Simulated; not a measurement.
# Simulated STM of Mo2CCl2 MXene, 2 layers, AB, part 2 of 3

What would an STM show on Mo2CCl2 MXene, 2 layers, AB at several biases?

Plane-wave DFT, LDA, built-in PAW (the session's first sound run).

So far. Step 2 (Relaxation): The lattice constant a goes from 3.025 to 3.297 Å.

## 3. Images and spectra

This step: plane-wave DFT, LDA, built-in PAW; Tersoff-Hamann images.

In the Tersoff-Hamann model the current follows the density of the states between the Fermi level and the bias, at the tip's place. That density is a faint tail, so the mesh is dense, empty bands are added and converged tightly, and narrow windows give the spectrum.

The cell differs from the one that the last finished run ended in (c 59.994 → 31.038 Å).

input.yaml reads:

```yaml
crystal:
  lattice:
    - [3.2970034931, 0.0, 0.0]
    - [-1.6485017466, 2.8552887814, 0.0]
    - [0.0, 0.0, 31.0376206245]
  atoms:
    - { symbol: Cl, position: [0.3333333333, 0.6666666667, 0.2738611991] }
    - { symbol: Mo, position: [0.6666666667, 0.3333333333, 0.3296425821] }
    - { symbol: C, position: [0.0, 0.0, 0.3594421551] }
    - { symbol: Mo, position: [0.3333333333, 0.6666666667, 0.3893071105] }
    - { symbol: Cl, position: [0.6666666667, 0.3333333333, 0.4450944476] }
    - { symbol: Cl, position: [0.6666666667, 0.3333333333, 0.5549055524] }
    - { symbol: Mo, position: [0.0, 0.0, 0.6106928895] }
    - { symbol: C, position: [0.3333333333, 0.6666666667, 0.6405578449] }
    - { symbol: Mo, position: [0.6666666667, 0.3333333333, 0.6703574179] }
    - { symbol: Cl, position: [0.0, 0.0, 0.7261388009] }
kpoints:
  mp_grid: { grid: [24, 24, 1] }
hamiltonian:
  xc: lda
scf:
  occupations: { method: fermi_dirac, width: 0.05 }
  convergence: { dr2_threshold: 1.0e-09 }
  n_extra_bands: 18
efield:
  axis: 3
  dipole_correction: true
  ramp_position: 0.97
  ramp_width: 0.06
output:
  band_densities:
    - { e_range: [-0.8, 0] }
    - { e_range: [-2.0, 0] }
    - { e_range: [-3.0, 0] }
    - { e_range: [0, 0.8] }
    - { e_range: [0, 2.0] }
    - { e_range: [0, 3.0] }
    - { e_range: [-3.0, -2.8] }
    - { e_range: [-2.8, -2.6] }
    - { e_range: [-2.6, -2.4] }
    - { e_range: [-2.4, -2.2] }
    - { e_range: [-2.2, -2.0] }
    - { e_range: [-2.0, -1.8] }
    - { e_range: [-1.8, -1.6] }
    - { e_range: [-1.6, -1.4] }
    - { e_range: [-1.4, -1.2] }
    - { e_range: [-1.2, -1.0] }
    - { e_range: [-1.0, -0.8] }
    - { e_range: [-0.8, -0.6] }
    - { e_range: [-0.6, -0.4] }
    - { e_range: [-0.4, -0.2] }
    - { e_range: [-0.2, 0.0] }
    - { e_range: [0.0, 0.2] }
    - { e_range: [0.2, 0.4] }
    - { e_range: [0.4, 0.6] }
    - { e_range: [0.6, 0.8] }
    - { e_range: [0.8, 1.0] }
    - { e_range: [1.0, 1.2] }
    - { e_range: [1.2, 1.4] }
    - { e_range: [1.4, 1.6] }
    - { e_range: [1.6, 1.8] }
    - { e_range: [1.8, 2.0] }
    - { e_range: [2.0, 2.2] }
    - { e_range: [2.2, 2.4] }
    - { e_range: [2.4, 2.6] }
    - { e_range: [2.6, 2.8] }
    - { e_range: [2.8, 3.0] }
  band_residual_tolerance: 0.0001
  dos: { projected: true, e_range: [-5, 4] }
  write_potential: true
  write_density: true
  volumetric_format: npy
```

Launch:

```console
> dft run input.yaml --threads 2 --pin off --max-ram 3072MiB --backend cpu --events-out ev --progress --plain --runs-dir out
```

Numbers of over 12 decimals in the logs are rounded to 6 here.

Log:

```text
[...]
Crystal: 10 atoms, lattice volume = 292.185 Å³
Basis set: ecut = 420 eV, 5827 PW (Γ)
Bands: 64, of which v1, the nominal top of the filled ones, is band 46 counted from 1 (45 counted from 0)
Symmetry: 6 space group operations
k-points: 61 of 576 (time reversal used)
[...]
SCF iter   1: F=—  HF=-24038.713743 eV  |F-HF|=—  |Δ(HF+E_count)|=         —  Δρ=1.31e-2  dr2=1.55e0  ethr=1.77e-3  p=0.000 e·Å  D=1.59e-13 V/Å  ΔV_dip=-0.00 eV  dr2_dipole=2.40e-11  V_vac-E_F(+/−)=5.84/5.85 eV  ⟨swp⟩=8.5  Hψ=20455  notcnv=0  defer=167
efield: sawtooth ramp at fractional position 0.9700 (set: `efield.ramp_position`, or a place that a band, a saddle search or an elastic batch's reference lends), width 0.0600; the density the first Hamiltonian is built on has a dipole p = 0.000 e·Å; the dipole correction subtracts the counter field D = 1.59e-13 V/Å, which shifts the + side's vacuum level by -0.00 eV against the − side's; the planar-averaged density in the ramp window peaks in size at 2.5e-5 e/Å³
[...]
SCF iter   2: F=—  HF=-24038.807460 eV  |F-HF|=—  |Δ(HF+E_count)|=   9.37e-2  Δρ=1.25e-2  dr2=2.59e0  ethr=1.68e-3  p=-0.000 e·Å  D=-6.23e-5 V/Å  ΔV_dip=0.00 eV  dr2_dipole=3.59e-6  V_vac-E_F(+/−)=3.46/3.46 eV  ⟨swp⟩=3.0  Hψ=6986  notcnv=0  defer=484
[...]
SCF iter  10: F=-24038.476141 eV  HF=-24038.476141 eV  |F-HF|=1.02e-10  |Δ(HF+E_count)|=   3.59e-9  Δρ=2.53e-7  dr2=2.22e-10  ethr=1.09e-12  p=-0.000 e·Å  D=-4.63e-9 V/Å  ΔV_dip=0.00 eV  dr2_dipole=1.59e-12  V_vac-E_F(+/−)=4.49/4.49 eV  ⟨swp⟩=19.8  Hψ=18407  notcnv=0
SCF 1 converged in 10 iterations: F = -24038.476141 eV  dr2 = 2.22e-10
[...]
SCF converged after 10 iterations
Free energy (F): -24038.476141 eV
[...]
Internal energy: -24038.441777 eV  (E = F + TS)
E sigma→0 (E₀):  -24038.458959 eV
Entropy (-TS):   -0.034365 eV (-3.436 meV/atom)
Fermi energy:    4.841068 eV
Dipole field:    D = 0.000001 V/Å  (p = 0.000002 e·Å, saw-weighted, corrected)
Work function:   Φ+ = 4.4931 eV   Φ− = 4.4932 eV
Levels:          The Fermi level and band energies are counted from a zero that moves with the ramp; work functions are not
[...]
--- Band table (eV; the first three rows and the last of 61) ---
  k-point 0: bands = [... 42 lower, 1.6927, 1.6927, 4.6472, 4.6560, 5.3734, 5.3734, 5.3960, 5.3960, ... 14 higher]
  k-point 1: bands = [... 42 lower, 1.8730, 1.8876, 4.6341, 4.6432, 5.2902, 5.3179, 5.3761, 5.3988, ... 14 higher]
  k-point 2: bands = [... 42 lower, 2.0752, 2.0900, 4.5858, 4.5967, 5.1265, 5.1752, 5.3833, 5.4064, ... 14 higher]
  k-point 60: bands = [... 42 lower, 3.0707, 3.1534, 3.1534, 3.2307, 5.8102, 5.8456, 5.8456, 5.8825, ... 14 higher]
--- Band densities, each state counted as filled ---
  window                                       electrons  max residual (eV)  cut levels
  e_range: [-0.8, 0]                            3.663194             6.8e-6           0
  e_range: [-2, 0]                              6.538194             6.8e-6           0
  e_range: [-3, 0]                              9.746528             6.8e-6           0
  e_range: [0, 0.8]                             6.857639             4.4e-5           0
  e_range: [0, 2]                              14.430556             4.4e-5           0
  e_range: [0, 3]                              17.638889             4.4e-5           0
  e_range: [-3, -2.8]                           1.104167             3.8e-6           0
  e_range: [-2.8, -2.6]                         0.541667             3.5e-6           0
  e_range: [-2.6, -2.4]                         0.375000             3.8e-6           0
  e_range: [-2.4, -2.2]                         0.458333             3.6e-6           0
  e_range: [-2.2, -2]                           0.729167             3.6e-6           0
  e_range: [-2, -1.8]                           0.597222             3.8e-6           0
  e_range: [-1.8, -1.6]                         0.611111             3.2e-6           0
  e_range: [-1.6, -1.4]                         0.375000             3.6e-6           0
  e_range: [-1.4, -1.2]                         0.479167             3.0e-6           0
  e_range: [-1.2, -1]                           0.312500             3.5e-6           0
  e_range: [-1, -0.8]                           0.500000             3.1e-6           0
  e_range: [-0.8, -0.6]                         0.270833             3.6e-6           0
  e_range: [-0.6, -0.4]                         0.875000             3.8e-6           0
  e_range: [-0.4, -0.2]                         1.604167             3.8e-6           0
  e_range: [-0.2, 0]                            0.913194             6.8e-6           0
  e_range: [0, 0.2]                             0.906250             3.5e-5           0
  e_range: [0.2, 0.4]                           0.625000             4.1e-5           0
  e_range: [0.4, 0.6]                           3.201389             4.4e-5           0
  e_range: [0.6, 0.8]                           2.125000             3.3e-5           0
  e_range: [0.8, 1]                             1.097222             3.3e-5           0
  e_range: [1, 1.2]                             0.451389             1.9e-5           0
  e_range: [1.2, 1.4]                           0.708333             2.7e-5           0
  e_range: [1.4, 1.6]                           1.534722             3.4e-5           0
  e_range: [1.6, 1.8]                           1.958333             3.2e-5           0
  e_range: [1.8, 2]                             1.822917             2.8e-5           0
  e_range: [2, 2.2]                             1.156250             2.7e-5           0
  e_range: [2.2, 2.4]                           0.416667             3.4e-5           0
  e_range: [2.4, 2.6]                           0.354167             3.3e-5           0
  e_range: [2.6, 2.8]                           0.604167             3.2e-5           0
  e_range: [2.8, 3]                             0.677083             3.4e-5           0
```

It took 2 min on 2 threads of AMD EPYC 7R43, shared host; peak memory 1.4 GiB.

In the SCF lines HF is the Harris–Foulkes energy and dr2 the Hartree energy of the density residual, in eV; the loop may stop once dr2 is under the threshold and the program's other checks hold. Hψ counts applications of the Hamiltonian.

Numbers from this step:

- energy at zero smearing: -24038.4590 eV
- work function, upper face: 4.493 eV
- dipole along the normal: 2.26e-6 e·Å
- decay constant at -0.8 V: 1.274 Å⁻¹
- decay constant at -2 V: 1.307 Å⁻¹
- decay constant at -3 V: 1.340 Å⁻¹
- decay constant at +0.8 V: 1.180 Å⁻¹
- decay constant at +2 V: 1.147 Å⁻¹
- decay constant at +3 V: 1.030 Å⁻¹

Tip height over the top atom over a1 and a2. Constant current at the density 7.411e-06 e/Å^3, sample bias +0.8 V.

Values in Å, 12 rows by 16 columns, each cell a mean:
```
4.015 4.014 4.010 4.007 4.002 3.998 3.994 3.993 3.993 3.995 3.999 4.004 4.008 4.012 4.014 4.015
4.012 4.010 4.005 4.001 3.996 3.993 3.991 3.990 3.992 3.995 4.000 4.004 4.009 4.011 4.014 4.013
4.007 4.004 3.999 3.995 3.991 3.989 3.988 3.989 3.992 3.995 4.000 4.004 4.007 4.009 4.010 4.009
4.001 3.998 3.994 3.991 3.988 3.986 3.987 3.989 3.992 3.995 3.999 4.002 4.004 4.005 4.005 4.004
3.996 3.994 3.991 3.989 3.987 3.987 3.988 3.990 3.993 3.995 3.998 3.999 4.001 4.001 4.000 3.999
3.994 3.993 3.991 3.990 3.990 3.990 3.991 3.992 3.994 3.995 3.996 3.997 3.997 3.997 3.996 3.996
3.995 3.995 3.995 3.995 3.995 3.995 3.995 3.995 3.995 3.995 3.994 3.995 3.995 3.995 3.995 3.995
3.999 4.000 4.001 4.001 4.000 3.999 3.998 3.997 3.996 3.994 3.994 3.994 3.994 3.995 3.997 3.998
4.005 4.006 4.006 4.006 4.005 4.003 4.001 3.998 3.996 3.994 3.994 3.994 3.996 3.998 4.001 4.003
4.011 4.011 4.011 4.010 4.008 4.005 4.001 3.999 3.996 3.995 3.995 3.996 4.000 4.002 4.006 4.008
4.014 4.014 4.014 4.012 4.008 4.005 4.000 3.998 3.995 3.995 3.997 3.999 4.003 4.007 4.011 4.013
4.016 4.015 4.014 4.010 4.006 4.002 3.998 3.996 3.995 3.996 3.998 4.002 4.006 4.010 4.014 4.015
```
Columns: a1 from 0 to 0.958; rows upwards: a2 from 0 to 0.958.

Tip height over the top atom over a1 and a2. Constant current at the density 1.740e-06 e/Å^3, sample bias -0.8 V.

Ten even steps from '0' (3.983 Å) to '9' (4.026 Å):
```
999876543221122345678999
998766433211123346678999
987765432111123456778999
876654321111123456678888
766543211111123456677777
654432110001123445666666
543321100001123345556655
333211000001123334444444
322111000011122333333333
221111000111122222333222
111111111111111222222221
111111111111111111111111
122222222221111000000111
223333333221110000000111
333444433322100000000122
344555443322100000001223
556666554322100000012234
666766654332100000123345
777777654332100001233456
888887664332100012334667
999987664322111122346678
999987654322111223456789
999987654321111234567899
999987653321112335678999
```
Columns: a1 from 0 to 0.958; rows upwards: a2 from 0 to 0.958.

Tip height over the top atom over a1 and a2. Constant current at the density 9.953e-05 e/Å^3, sample bias -2 V.

Ten even steps from '_' (2.35 Å) to '@' (2.63 Å):
```
@@@@@@%%%%##**++++==--------==++++**##%%%%@@@@@@
@@@@@@%%####**++==----------==++**####%%@@@@@@@@
@@%%%%####**++====--------====++**####%%%%@@@@@@
%%%%####**++++==----------==++++**####%%%%%%%%%%
######**++++====--------====++++**######%%%%%%%%
##****++++====----------====++++****############
**++++======------------======++++**************
++++====------------------====++++++++++++++++++
====------------------------====================
------------------------------------------------
--------------------------------::::::::::::----
----------======----------::::::::......::::::::
------============------::::................::::
--======++++++======----::....__________....::--
==++++++++++++++++==----::..____________..::----
++++**********++++==--::::..__________..::::--==
****########****++==--::....________....::--==++
##############**++==--::....______....::--==++**
##%%%%%%%%####**++==--::....____....::--==++**##
%%%%@@%%%%%%##**++==--::::......::::--==++**##%%
@@@@@@@@%%%%##**++==--::::....::::--==++**##%%%%
@@@@@@@@%%%%##**++==----::::::----==++**##%%%%@@
@@@@@@@@%%%%##**++==----::::----==++**##%%%%@@@@
@@@@@@@@%%####**++==----------==++**####%%@@@@@@
```
Columns: a1 from 0 to 0.958; rows upwards: a2 from 0 to 0.958.

Tip height over the top atom over a1 and a2. Constant current at the density 1.298e-04 e/Å^3, sample bias -3 V.

Values in Å, 12 rows by 16 columns, each cell a mean:
```
2.63 2.62 2.59 2.57 2.53 2.49 2.46 2.44 2.45 2.47 2.51 2.54 2.58 2.60 2.62 2.63
2.60 2.59 2.56 2.53 2.50 2.47 2.45 2.45 2.46 2.49 2.52 2.55 2.58 2.60 2.61 2.61
2.56 2.55 2.52 2.50 2.47 2.45 2.45 2.45 2.47 2.49 2.52 2.54 2.56 2.57 2.58 2.57
2.51 2.50 2.48 2.46 2.45 2.44 2.45 2.45 2.47 2.48 2.50 2.51 2.52 2.53 2.53 2.52
2.46 2.46 2.45 2.45 2.45 2.45 2.45 2.45 2.45 2.46 2.46 2.46 2.47 2.47 2.47 2.46
2.43 2.44 2.45 2.46 2.46 2.46 2.45 2.44 2.43 2.42 2.41 2.40 2.40 2.40 2.41 2.42
2.45 2.47 2.48 2.49 2.49 2.48 2.46 2.44 2.40 2.38 2.36 2.35 2.35 2.36 2.39 2.42
2.49 2.51 2.53 2.53 2.52 2.50 2.47 2.43 2.39 2.35 2.32 2.32 2.34 2.37 2.42 2.45
2.54 2.56 2.57 2.56 2.54 2.52 2.47 2.43 2.38 2.34 2.33 2.34 2.38 2.42 2.48 2.51
2.59 2.60 2.60 2.58 2.56 2.52 2.47 2.43 2.38 2.36 2.37 2.39 2.45 2.49 2.54 2.57
2.62 2.62 2.61 2.59 2.56 2.52 2.47 2.43 2.40 2.39 2.42 2.46 2.51 2.54 2.58 2.61
2.63 2.63 2.61 2.59 2.55 2.51 2.47 2.44 2.42 2.43 2.47 2.51 2.55 2.58 2.61 2.63
```
Columns: a1 from 0 to 0.958; rows upwards: a2 from 0 to 0.958.

Density over a1 and a2. Constant height 4 Å over the top atom, sample bias -3 V.

Values in units of 1e-6 e/Å³, 12 rows by 16 columns, each cell a mean:
```
2.5 2.5 2.4 2.3 2.3 2.2 2.2 2.2 2.2 2.2 2.2 2.3 2.4 2.4 2.5 2.5
2.4 2.4 2.3 2.3 2.2 2.2 2.2 2.2 2.2 2.2 2.3 2.3 2.4 2.4 2.4 2.4
2.3 2.3 2.3 2.2 2.2 2.2 2.2 2.2 2.2 2.2 2.3 2.3 2.3 2.4 2.4 2.4
2.2 2.2 2.2 2.2 2.2 2.2 2.2 2.2 2.2 2.2 2.2 2.2 2.3 2.3 2.3 2.3
2.2 2.2 2.2 2.2 2.2 2.2 2.2 2.2 2.2 2.2 2.2 2.2 2.2 2.2 2.2 2.2
2.1 2.2 2.2 2.2 2.2 2.2 2.2 2.2 2.1 2.1 2.1 2.1 2.1 2.1 2.1 2.1
2.2 2.2 2.2 2.2 2.2 2.2 2.2 2.1 2.1 2.1 2.0 2.0 2.0 2.1 2.1 2.1
2.2 2.2 2.3 2.3 2.3 2.2 2.2 2.1 2.1 2.0 2.0 2.0 2.0 2.1 2.1 2.2
2.3 2.3 2.3 2.3 2.3 2.2 2.2 2.1 2.1 2.0 2.0 2.0 2.1 2.1 2.2 2.2
2.4 2.4 2.4 2.4 2.3 2.3 2.2 2.1 2.1 2.0 2.1 2.1 2.1 2.2 2.3 2.3
2.5 2.5 2.4 2.4 2.3 2.3 2.2 2.1 2.1 2.1 2.1 2.2 2.2 2.3 2.4 2.4
2.5 2.5 2.4 2.4 2.3 2.2 2.2 2.1 2.1 2.1 2.2 2.2 2.3 2.4 2.4 2.5
```
Columns: a1 from 0 to 0.958; rows upwards: a2 from 0 to 0.958.

Local density of states 4 A over the top atom against energy, zero at the Fermi level; values in e/(Å³ eV):

```tsv
energy (eV)	mean over the cell	over Cl (atom 10)	over Mo (atom 9)
-2.90	6.3e-7	7.4e-7	5.0e-7
-2.70	2.4e-7	3.7e-7	1.4e-7
-2.50	1.1e-7	1.6e-7	7.2e-8
-2.30	1.4e-7	1.9e-7	9.4e-8
-2.10	2.5e-7	2.7e-7	1.7e-7
-1.90	2.4e-7	2.4e-7	1.7e-7
-1.70	2.6e-7	3.3e-7	1.7e-7
-1.50	1.7e-7	2.1e-7	1.3e-7
-1.30	1.9e-7	2.8e-7	1.4e-7
-1.10	9.1e-8	1.4e-7	7.3e-8
-0.90	1.0e-7	2.3e-7	3.2e-8
-0.70	9.3e-7	9.8e-7	9.1e-7
-0.50	3.3e-6	3.4e-6	3.2e-6
-0.30	3.7e-6	4.0e-6	3.5e-6
-0.10	8.4e-7	9.7e-7	7.2e-7
0.10	1.4e-5	1.4e-5	1.4e-5
0.30	6.6e-6	6.9e-6	6.7e-6
0.50	1.1e-5	1.2e-5	1.1e-5
0.70	4.9e-6	5.3e-6	4.6e-6
0.90	1.4e-6	2.0e-6	7.7e-7
1.10	7.9e-7	8.0e-7	7.9e-7
1.30	1.5e-6	1.4e-6	1.6e-6
1.50	7.4e-6	7.8e-6	7.5e-6
1.70	1.3e-5	1.4e-5	1.3e-5
1.90	8.3e-6	9.0e-6	8.7e-6
2.10	7.1e-6	8.9e-6	6.9e-6
2.30	8.3e-6	1.0e-5	8.5e-6
2.50	9.1e-6	1.1e-5	9.3e-6
2.70	1.4e-5	1.8e-5	1.5e-5
2.90	2.5e-5	2.9e-5	2.5e-5
```

States from 0 to 2 eV. Planar mean of the window's density against height over the top atom:

```tsv
height over the top atom (Å)	planar mean of the window's density (e/Å³)
1.50	0.00405
1.75	0.00234
2.00	0.00135
2.25	7.7e-4
2.50	4.4e-4
2.75	2.5e-4
3.00	1.4e-4
3.25	7.8e-5
3.50	4.4e-5
3.75	2.5e-5
4.00	1.4e-5
4.25	7.8e-6
4.50	4.4e-6
4.75	2.5e-6
5.00	1.4e-6
5.25	8.1e-7
5.50	4.7e-7
5.75	2.7e-7
6.00	1.6e-7
6.25	9.3e-8
6.50	5.5e-8
6.75	3.2e-8
7.00	1.9e-8
```

Projected DOS per atom over height of the atomic layer and energy from the Fermi level. Layers: Cl Mo C Mo Cl Cl Mo C Mo Cl from below.

Values in states/eV, 22 rows by 10 columns, each cell a mean:
```
0.06 0.60 0.79 0.60 0.06 0.06 0.60 0.79 0.60 0.06
0.12 0.90 1.03 0.88 0.12 0.12 0.88 1.03 0.90 0.12
0.07 0.47 0.46 0.47 0.07 0.07 0.47 0.46 0.47 0.07
0.07 0.37 0.26 0.36 0.06 0.06 0.36 0.26 0.37 0.07
0.13 0.94 0.17 0.94 0.13 0.13 0.94 0.17 0.94 0.13
0.30 2.03 0.22 2.03 0.30 0.30 2.03 0.22 2.03 0.30
0.04 0.87 0.09 0.87 0.04 0.04 0.87 0.09 0.87 0.04
0.11 1.21 0.02 1.22 0.11 0.11 1.22 0.02 1.21 0.11
0.39 2.43 0.05 2.44 0.39 0.39 2.44 0.05 2.43 0.39
0.16 0.74 0.09 0.73 0.15 0.15 0.73 0.09 0.74 0.16
0.17 1.39 0.16 1.39 0.17 0.17 1.39 0.16 1.39 0.17
0.06 0.42 0.05 0.43 0.06 0.06 0.43 0.05 0.42 0.06
0.06 0.42 0.04 0.42 0.06 0.06 0.42 0.04 0.42 0.06
0.10 0.48 0.04 0.48 0.10 0.10 0.48 0.04 0.48 0.10
0.16 0.61 0.03 0.61 0.16 0.16 0.61 0.03 0.61 0.16
0.12 0.45 0.04 0.45 0.12 0.12 0.45 0.04 0.45 0.12
0.26 0.58 0.11 0.59 0.26 0.26 0.59 0.11 0.58 0.26
0.26 0.60 0.14 0.60 0.26 0.26 0.60 0.14 0.60 0.26
0.23 0.39 0.11 0.39 0.23 0.23 0.39 0.11 0.39 0.23
0.65 0.55 0.94 0.54 0.76 0.76 0.54 0.94 0.55 0.65
1.69 0.96 1.22 0.97 1.45 1.45 0.97 1.22 0.96 1.69
1.91 0.85 0.97 0.85 1.98 1.98 0.85 0.97 0.85 1.91
```
Columns: height of the atomic layer (Å) from 8.5 to 22.5 (not evenly spaced); rows upwards: energy from the Fermi level (eV) from -4.97 to 3.92.

Band density in the ca plane at fractional y = 0.667, with atoms of Cl and Mo and C within 0.2 Å of it.

Ten steps, logarithmic in the rise over the least value, from '0' (0.00 Å⁻³) to '9' (0.32 Å⁻³), each cell a mean:
```
00000000000000000000012566433332112221000112
00000000000000000000013576532222122221000112
00000000000000000011112465434553112211000112
00000000000000000123321244445775321110000111
00000000000000001234442124577887642000000000
00000000000000001233343024689889853100000000
00000000000000001234442024688889852100000000
00000000000000000133431234456886531000000011
00000000000000000112211355444664211110000111
```
Columns run along c (16.0 Å, from fractional 0.04 to 0.56 of the cell), rows up along a (3.3 Å). Atoms in or near the plane, at fractional coordinates: Cl at (0.27, 0.33), Mo at (0.39, 0.33).

Band density in the ca plane at fractional y = 0.667, with atoms of Cl and Mo and C within 0.2 Å of it.

Ten steps, logarithmic in the rise over the least value, from '0' (0.00 Å⁻³) to '9' (0.37 Å⁻³), each cell a mean:
```
44432233321001233223677667753223321000000000
43332233321001233213677777752233321000000000
55653223221001223224676666753223221000000000
68875321110001121124555555553111210000000000
89987531000000111013445665443101110000000000
99999631000000110012334664332100100000000000
99999631000000110013344664432100110000000000
78986421110001111123455555543111110000000000
67763222211001222124665555653222211000000000
```
Columns run along c (16.0 Å, from fractional 0.37 to 0.88 of the cell), rows up along a (3.3 Å). Atoms in or near the plane, at fractional coordinates: Mo at (0.39, 0.33), C at (0.64, 0.33).

[end of part 2 of 3]

[Logs are printed without paths, hosts, clocks, repeated set-up lines and the standing remarks that a program may print on its own settings, such as how far it seeks lower states.]

[Hosts, paths, dates, database ids (printed as entryN), source tags and the programs' standing remarks are cut or masked in the printed files.]
